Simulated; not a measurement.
Records of electronic-structure calculations.

```xyz
3
Lattice="3.317 0.000 0.000 -1.658 2.872 0.000 0.000 0.000 30.000" Properties=species:S:1:pos:R:3 subject="Quasiparticle gap of TeWS (2H monolayer (Janus))" method="G0W0 on HSE06, plane waves, PAW; PAW set soft_1 (and 1 further level or step)" program="unnamed code" settings_of_one_run="cutoff 420 eV, 6×6×1 k-mesh, PAW set soft 1, empty bands 257, screening cutoff 54 eV, screening contour deformation, QP bands (v2, c2)" cost="2 runs, 4.3 min in all on 4 threads of Arm Neoverse V2, shared host (the runs of this entry)" notes="In doubt: masses and optical values from hybrid runs of this build are listed as unsure (in some of the runs), which bears on the screening that GW takes from such a start. Values taken over the cell’s volume include its vacuum. The structure was relaxed with PBEsol. Limits: coarse mesh for a sheet; no spin-orbit coupling." hse06_gap_over_mesh_and_listed_points="1.851 eV, from k = Γ to k = (0.200, 0.200, 0.000)" g0w0_hse06_gap_over_all_7_irreducible_mesh_points="2.293 eV, from k = Γ to k = (0.167, 0.167, 0.000)" gw_settings="6×6×1 mesh, 257 empty bands, screening to 54 eV, PAW set soft_1 files" known_limits="finite bands, screening cutoff and k mesh; no spin-orbit coupling in G0W0"
W     0.000    1.915   15.214
S     1.658    0.957   16.691
Te    1.658    0.957   13.309
```

[Paths, hosts, dates, memory and timing lines, banners, echoed tables and standing remarks are left out of the program output.]

[Logs are printed without paths, hosts, clocks, repeated set-up lines and the standing remarks that a program may print on its own settings, such as how far it seeks lower states.]

[Runs of the session that timed out or met a known fault of the program may be left out.]

[Cells called generated may have been cut or substituted from an entry of the Crystallography Open Database or the Materials Project.]

[Hosts, paths, dates, database ids (printed as entryN), source tags and the programs' standing remarks are cut or masked in the printed files.]
